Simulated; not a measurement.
# 1T-HfTe2 monolayer in a perpendicular field

Aim: how the 1T-HfTe2 monolayer screens a field along its normal, and what the field does to its bands. A positive field points along +c.

Main program and level: unnamed code; plane-wave DFT, PBE-D3(BJ), built-in PAW.

Most raw output is cut from this account.

**1. The starting structure**

The cell holds 3 atoms: 2 Te and 1 Hf. Cell: a = 3.970 Å, b = 3.970 Å, c = 38.593 Å, α = 90.0°, β = 90.0°, γ = 120.0°. Vacuum lies along c.

**2. Relaxation**

The starting cell is a guess, so the in-plane lattice and the atoms are relaxed first, with the slab cut off from its images along the normal.

File input.yaml:

```yaml
crystal:
  lattice:
    - [3.97, 0.0, 0.0]
    - [-1.985, 3.438120853, 0.0]
    - [0.0, 0.0, 38.5931473298]
  atoms:
    - { symbol: Te, position: [0.6666666667, 0.3333333333, 0.4508572429] }
    - { symbol: Hf, position: [0.0, 0.0, 0.5] }
    - { symbol: Te, position: [0.3333333333, 0.6666666667, 0.5491427571] }
  periodic: [true, true, false]
kpoints:
  mp_grid: { grid: [12, 12, 1] }
hamiltonian:
  xc: pbe
  dispersion: d3bj
scf:
  occupations: { method: fermi_dirac, width: 0.05 }
  convergence: { dr2_threshold: 1.0e-09 }
relax:
  f_tol: 0.004
  max_steps: 90
  cell: {}
output:
  write_potential: true
  write_density: true
  volumetric_format: npy
```

The run is started by

```console
$ dft run input.yaml --threads 2 --pin off --max-ram 3072MiB --backend cpu --events-out ev --progress --plain --runs-dir out
```

The job ended after 72 s (2 threads of Arm Neoverse V1, shared host; peak memory 0.85 GiB).

The steps of the relaxation:

```
step  energy less that of the first step (eV)  largest force component (eV/Å)  volume (Å³)
   1                                   0.0000                          1.0946       526.77
   2                                  -0.1030                          0.7060       521.40
   3                                  -0.1569                          0.0491       518.81
   4                                  -0.1594                          0.0100       514.75
   5                                  -0.1605                          0.0020       509.59
  6*                                  -0.1600                          0.0021       509.59
```

Relaxation steps marked * repeat the geometry before them on a plane-wave basis chosen anew for their cell, so energy and pressure can jump there.

Forces are held to the 12 operations that the run works with; a distortion that breaks them can't arise in this run.

```
cell as run  before  after  change
      a (Å)   3.970  3.905  -1.6 %
      b (Å)   3.970  3.905  -1.6 %
```

The atoms that moved most (Å, along periodic axes as changes of fractional coordinates times the final cell, across vacuum about the mean position):

```
atom     dx     dy      dz  length
 Te3  0.000  0.000  -0.102   0.102
 Te1  0.000  0.000   0.102   0.102
```

Final coordinates:

```xyz
3
Lattice="3.9047 0.0000 0.0000 -1.9524 3.3816 0.0000 0.0000 0.0000 38.5931" Properties=species:S:1:pos:R:3
Te    1.9524    1.1272   17.5021
Hf    0.0000    0.0000   19.2966
Te    0.0000    2.2544   21.0910
```

Numbers from this step:

- energy at zero smearing: -29684.6291 eV

The lattice constant a goes from 3.970 to 3.905 Å.

**3. Single point, field 0**

A sawtooth potential applies the field, turning back in the middle of the vacuum. With the dipole correction the typed value is the field outside the slab. The induced dipole is small, so the SCF threshold is tight.

The cell differs from the one that the last finished run ended in (c 38.593 → 21.589 Å).

File input.yaml:

```yaml
crystal:
  lattice:
    - [3.9047338708, 0.0, 0.0]
    - [-1.9523669354, 3.3815987271, 0.0]
    - [0.0, 0.0, 21.5889181621]
  atoms:
    - { symbol: Te, position: [0.6666666667, 0.3333333333, 0.4168805464] }
    - { symbol: Hf, position: [0.0, 0.0, 0.5] }
    - { symbol: Te, position: [0.3333333333, 0.6666666667, 0.5831194536] }
kpoints:
  mp_grid: { grid: [12, 12, 1] }
  band_path:
    path: [[0, 0, 0], [0.5, 0, 0], [0.33333333, 0.33333333, 0], [0, 0, 0]]
    npoints: 16
hamiltonian:
  xc: pbe
  dispersion: d3bj
scf:
  occupations: { method: fermi_dirac, width: 0.02585 }
  convergence: { dr2_threshold: 1.0e-10 }
efield:
  axis: 3
  dipole_correction: true
  ramp_position: 0.97
  ramp_width: 0.06
  amplitude: 0
output:
  dos: { projected: true, e_range: [-6, 5] }
  write_potential: true
  write_density: true
  volumetric_format: npy
  elf: true
```

It took 21 s on 2 threads; peak memory 0.64 GiB.

Numbers from this step:

* energy at zero smearing: -29684.6304 eV
* work function, upper face: 4.683 eV
* dipole along the normal: -3.41e-7 e·Å

Running mean over a fixed 2.7 Å (it still follows the layers) of the planar mean; the ramp of the sawtooth is left out. Electron's electrostatic potential energy less the Fermi level against z:

z (Å), electron's electrostatic potential energy less the Fermi level (eV) and a bar from the least value:
```
      3.0       4.68 ##############################
      3.5       4.68 ##############################
      4.0       4.68 ##############################
      4.5       4.68 ##############################
      5.0       4.68 ##############################
      5.5       4.67 ##############################
      6.0       4.61 ##############################
      6.5       4.40 #############################
      7.0       3.58 ###########################
      7.5       2.58 ########################
      8.0       1.75 ######################
      8.5       0.24 #################
      9.0      -1.54 ############
      9.5      -3.51 #######
     10.0      -4.73 ###
     10.5      -5.71 
     11.0      -5.84 
     11.5      -4.90 ###
     12.0      -3.77 ######
     12.5      -1.90 ###########
     13.0      -0.05 #################
     13.5       1.52 #####################
     14.0       2.46 ########################
     14.5       3.38 ##########################
     15.0       4.32 #############################
     15.5       4.59 ##############################
     16.0       4.66 ##############################
     16.5       4.68 ##############################
     17.0       4.68 ##############################
     17.5       4.68 ##############################
     18.0       4.68 ##############################
     18.5       4.68 ##############################
```

The density of states has structure finer than the step of the table below, so its rows give means over 0.2 eV, whole bins alone (the curve runs from -6 to 1.99 eV). Peaks (eV: height): -3.71: 30.2, -2.91: 9.50, -2.58: 10.2, -1.92: 11.9.

Density of states against energy, zero at the Fermi level; means over each step:

```
energy (eV)  density of states (states/eV a cell)
       -5.4                                     0
       -5.2                               0.00309
       -5.0                                 0.783
       -4.8                                  1.05
       -4.6                                  1.65
       -4.4                                  2.37
       -4.2                                  1.71
       -4.0                                  2.22
       -3.8                                  4.71
       -3.6                                  4.16
       -3.4                                  1.47
       -3.2                                  1.12
       -3.0                                  3.17
       -2.8                                  3.83
       -2.6                                  3.63
       -2.4                                  3.80
       -2.2                                  4.78
       -2.0                                  5.44
       -1.8                                  3.80
       -1.6                                  2.71
       -1.4                                  2.87
       -1.2                                  3.17
       -1.0                                  1.62
       -0.8                                 0.897
       -0.6                                 0.660
       -0.4                                 0.454
       -0.2                                 0.332
        0.0                                 0.684
        0.2                                  1.14
        0.4                                  1.28
        0.6                                  1.44
        0.8                                  2.51
        1.0                                  1.70
        1.2                                 0.996
        1.4                                  1.43
        1.6                                  2.33
        1.8                                  2.31
```

Projected DOS per atom over height of the atomic layer and energy from the Fermi level. Layers: Te Hf Te from below.

Ten even steps from '_' (0.00 states/eV) to '@' (1.65 states/eV), each cell a mean:
```
::@@::
..**..
__++__
..@@..
..++..
__::__
______
......
**..**
##::##
@@++@@
@@%%@@
##++##
##++##
::::::
@@--@@
------
======
::::::
______
______
______
```
Columns: height of the atomic layer (Å) from 9 to 12.6; rows upwards: energy from the Fermi level (eV) from -5.96 to 1.96.

Electronic bands along the path, in eV, zero at the Fermi level:

```
  point  band 26  band 27  band 28  band 29  band 30  band 31  band 32  band 33
      Γ    -1.94    -1.56     0.47     0.47     0.93     0.99     0.99     3.81
halfway    -2.68    -1.90    -1.22    -0.77     0.36     2.05     2.16     3.33
      M    -2.68    -2.16    -1.90    -0.97    -0.07     2.60     2.72     3.46
halfway    -2.69    -2.47    -2.27    -1.97     0.89     2.48     2.50     3.53
      K    -3.71    -2.61    -2.25    -2.25     1.68     2.08     2.08     3.90
halfway    -2.91    -2.01    -1.77    -1.14     1.04     1.50     2.54     3.19
      Γ    -1.94    -1.56     0.47     0.47     0.93     0.99     0.99     3.81
```

Electrostatic potential energy in the ca plane at fractional y = 0.000, with atoms of Hf within 0.2 Å of it. With pseudopotentials it is smooth inside the atoms' cores, unlike the true potential.

Ten even steps from '0' (-30 eV) to '9' (5 eV), each cell a mean:
```
99999999999999999999873000037899999999999999
99999999999999999999986200158999999999999999
99999999999999999998887655678889999999999999
99999999999999999987788888888778999999999999
99999999999999999876678999987667899999999999
99999999999999999987778888887778999999999999
99999999999999999988888777788888999999999999
99999999999999999999887422478899999999999999
99999999999999999999974000047899999999999999
99999999999999999999872000027899999999999999
```
Columns run along c (16.0 Å, from fractional 0.09 to 0.83 of the cell; values clipped at the 3rd and 97th percentile), rows up along a (3.9 Å). Atoms in or near the plane, at fractional coordinates: Hf at (0.50, 0.00).

Valence density in the ca plane at fractional y = 0.000, with atoms of Hf within 0.2 Å of it. It is the smooth field of the valence electrons, not physical close to the nuclei.

Ten steps, logarithmic in the rise over the least value, from '0' (0 e/Å³) to '9' (27 e/Å³), each cell a mean:
```
00000000000000000000013799731000000000000000
00000000000000000000011466421000000000000000
00000000000000000001111122111110000000000000
00000000000000000011111100111111000000000000
00000000000000000011111100011111000000000000
00000000000000000011111100111111000000000000
00000000000000000011111111111111000000000000
00000000000000000000111233211100000000000000
00000000000000000000012588621000000000000000
00000000000000000000013799731000000000000000
```
Columns run along c (16.0 Å, from fractional 0.09 to 0.83 of the cell), rows up along a (3.9 Å). Atoms in or near the plane, at fractional coordinates: Hf at (0.50, 0.00).

ELF in the ca plane at fractional y = 0.000, with atoms of Hf within 0.2 Å of it. It is the smooth field of the valence electrons, not physical close to the nuclei.

Ten even steps from '0' (0.00) to '9' (0.83), each cell a mean:
```
00000000000000000011113899931111000000000000
00000000000000000134432588523443100000000000
00000000000000013567763222236776531000000000
00000000000000146777777411377777764200000000
00000000000001257887677533577677875310000000
00000000000001257887777532577778875210000000
00000000000000125677775211257777653100000000
00000000000000001345652344324654320000000000
00000000000000000112212799821221100000000000
00000000000000000001104999940110000000000000
```
Columns run along c (16.0 Å, from fractional 0.09 to 0.83 of the cell), rows up along a (3.9 Å). Atoms in or near the plane, at fractional coordinates: Hf at (0.50, 0.00).

The work function of the upper face is 4.68 eV.

**4. Single point, field 0.1 V/Å**

Changes to input.yaml since step 3:

```diff
@@ -25,5 +25,4 @@
   ramp_width: 0.06
-  amplitude: 0
+  amplitude: 0.1
 output:
-  dos: { projected: true, e_range: [-6, 5] }
   write_potential: true
@@ -31,2 +30 @@
   volumetric_format: npy
-  elf: true
```

Run time: 22 s. Hardware: 2 threads; peak memory 0.57 GiB; 44 s of CPU time.

The dipole is 0.0447 e·Å.

**5. Atoms held, field -0.1 V/Å**

Changes to input.yaml since step 4:

```diff
@@ -25,3 +25,3 @@
   ramp_width: 0.06
-  amplitude: 0.1
+  amplitude: -0.1
 output:
```

Wall time 22 s (2 threads); peak memory 0.57 GiB.

The dipole is -0.0447 e·Å.

**6. Response, atoms held**

This step: plane-wave DFT, PBE-D3(BJ), built-in PAW; response to a field along the normal, atoms held.

The dipoles give the slope, and the difference of two potentials shows where the field is screened.

This step gave:

| Item | Value |
| --- | --- |
| equivalent conductor thickness p/(ε₀AE) | 6.120 Å |
| distance between the outer atoms | 3.589 Å |

Dipole of the cell against applied field:

```
applied field (V/Å)  dipole of the cell (e·Å)
            -0.1000                   -0.0447
             0.0000                   -3.4e-7
             0.1000                    0.0447
```

Local field over the applied field, running mean. From the potentials at -0.1 and 0.1 V/Å; running mean over 2.5 Å. Table of local field over applied field by z:

```
z (Å)  local field over applied field
 4.03                           0.999
 4.46                           0.998
 4.75                           0.996
 5.18                           0.989
 5.47                           0.981
 5.90                           0.956
 6.19                           0.925
 6.62                           0.847
 6.91                           0.769
 7.34                           0.628
 7.63                           0.527
 8.06                           0.375
 8.35                           0.278
 8.78                           0.153
 9.21                          0.0755
 9.50                          0.0534
 9.93                          0.0436
10.22                          0.0399
10.65                          0.0337
10.94                          0.0337
11.37                          0.0399
11.66                          0.0436
12.09                          0.0534
12.38                          0.0755
12.81                           0.153
13.24                           0.278
13.53                           0.375
13.96                           0.527
14.25                           0.628
14.68                           0.769
14.97                           0.847
15.40                           0.925
15.69                           0.956
16.12                           0.981
16.41                           0.989
16.84                           0.996
17.13                           0.998
17.56                           0.999
```

Electrons, planar mean, per unit field. Induced electron density against z:

```
z (Å)  induced electron density (e/Å³ per V/Å)
  4.5                                   1.1e-5
  5.0                                   3.2e-5
  5.5                                   9.4e-5
  6.0                                   2.6e-4
  6.5                                   6.7e-4
  7.0                                  0.00159
  7.5                                  0.00301
  8.0                                  0.00328
  8.5                                  0.00120
  9.0                                   5.4e-4
  9.5                                   4.6e-4
 10.0                                  -5.1e-4
 10.5                                  -6.4e-4
 11.0                                   4.4e-4
 11.5                                   7.4e-4
 12.0                                  -4.3e-4
 12.5                                  -4.5e-4
 13.0                                 -0.00101
 13.5                                 -0.00301
 14.0                                 -0.00322
 14.5                                 -0.00182
 15.0                                  -7.9e-4
 15.5                                  -3.1e-4
 16.0                                  -1.1e-4
 16.5                                  -3.9e-5
 17.0                                  -1.3e-5
 17.5                                  -4.3e-6
```

By hand: between -0.1 and 0.1 V/Å the dipole changes by 0.08931 e·Å, a slope of 0.4465 e·Å²/V. A perfect conductor of thickness t has p = ε₀AEt, so t = 180.95 × 0.4465 / 13.204 = 6.12 Å (e/ε₀ = 180.95 V·Å, A in Å²).

The induced dipole is that of a conductor 6.12 Å thick.

**7. Results**

| Property | Result |
| --- | --- |
| gap without field | none |
| work function, upper face | 4.68 eV |
| equivalent conductor thickness, atoms held | 6.12 Å |

The induced dipole equals that of a perfect conductor 6.12 Å thick, while the outer atoms lie 3.59 Å apart. There is no gap over 0.03 eV, with or without the field. The main runs have no spin polarisation; a magnetic state could lie lower and would change these results. Spin-orbit coupling is left out, which matters for the bands of elements this heavy.

[Logs are printed without paths, hosts, clocks, repeated set-up lines and the standing remarks that a program may print on its own settings, such as how far it seeks lower states.]

[Hosts, paths, dates, database ids (printed as entryN), source tags and the programs' standing remarks are cut or masked in the printed files.]

[Maps of the electrostatic potential energy from the program leave out the sawtooth potential of an applied field or a dipole correction, so their vacuum need not be flat; planar profiles and work functions include it.]

[The density of states shown here was stored with 400 of the rows of the run's finer table, so its peaks can read low, often by over a quarter, or be missed, and its means over a window can be off by a tenth or more.]
